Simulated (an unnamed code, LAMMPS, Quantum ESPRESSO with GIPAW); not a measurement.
# What 31P and 43Ca NMR sees in a model phosphate glass

The model is a phosphate glass of 27 atoms, P6Ca3O18, relaxed by DFT.

```
atom  surroundings   further  mean bond (Å)  bridge angle (°)
  P1            Q2  next 2 P          1.553               142
  P2            Q1  next 1 P          1.576               128
  P3            Q3  next 3 P          1.540               143
  P4            Q1  next 1 P          1.566               150
  P5            Q3  next 3 P          1.547               134
  P6            Q2  next 2 P          1.554               134
 Ca7         Ca[6]         -          2.319                 -
 Ca8         Ca[7]         -          2.499                 -
 Ca9         Ca[6]         -          2.391                 -
```

Q: Estimate the NMR parameters of these atoms (PBEsol; GIPAW shieldings, PAW field gradients).

σ_iso holds no macroscopic shape term. C_Q is for 43Ca.

```
atom  σ_iso (ppm)  span (ppm)  C_Q (MHz)   η_Q
  P1        315.9       300.2          -     -
  P2        281.9       215.6          -     -
  P3        348.1       197.0          -     -
  P4        289.4       201.1          -     -
  P5        323.8       218.1          -     -
  P6        313.1       270.7          -     -
 Ca7         1033          63       4.45  0.27
 Ca8         1128          68       3.00  0.99
 Ca9         1122          71      -2.97  0.44
```

The mean 31P shift (read from the shieldings) falls with the number of bridging anions, by 21 to 29 ppm per bridge from Q1 to Q3, the order on which Qn assignments rest, though with so few atoms angles weigh in as well. The shares of structural units belong to this one small cell, cooled at 20 K/ps, and are not those of a real glass; strain and the lack of motion tend to raise C_Q of tetrahedral and modifier sites. The cell's shape was held, which leaves principal stresses that differ by up to 4.9 GPa. The response used a single k-point, (¼, ¼, ¼). In tests on three oxide cells of about 25 atoms that left errors of 1 to 3.5 ppm on Si and Al, under 1 ppm on B, Li and H and 5 to 12 ppm on O (r.m.s., against a shifted 2×2×2 mesh); other nuclei were not tested. Spans missed by up to 10 ppm on Si and Al and by tens of ppm on O, so none are given for anions.

Source: calculation with the unnamed code and Quantum ESPRESSO with GIPAW.

Measured cost of this study's runs, whether or not they are used above (CaP2O6, 27 atoms), on shared hosts:

| program | run | level | k-mesh | cutoff | hardware | wall time |
| --- | --- | --- | --- | --- | --- | --- |
| unnamed code | cell relaxation | PBEsol | 1×1×1 | 420 eV | 4 threads of Intel Xeon 6975P-C (Granite Rapids) | 19 s |
| unnamed code | SCF and fields at the nuclei | PBEsol | 2×2×2 | 420 eV | 2 threads of Intel Xeon at 2.30GHz | 11 s |

Each time is that of one step. Some steps read the files of earlier runs, which need not all be listed here.

[Logs are printed without paths, hosts, clocks, repeated set-up lines and the standing remarks that a program may print on its own settings, such as how far it seeks lower states.]

[Hosts, paths, dates, database ids (printed as entryN), source tags and the programs' standing remarks are cut or masked in the printed files.]

[Where a shifted k mesh is named, it is that of the shielding runs; field gradients and relaxations by the unnamed code can have run on the unshifted mesh.]

[This study's Quantum ESPRESSO runs used a patched development version (8.0dev).]
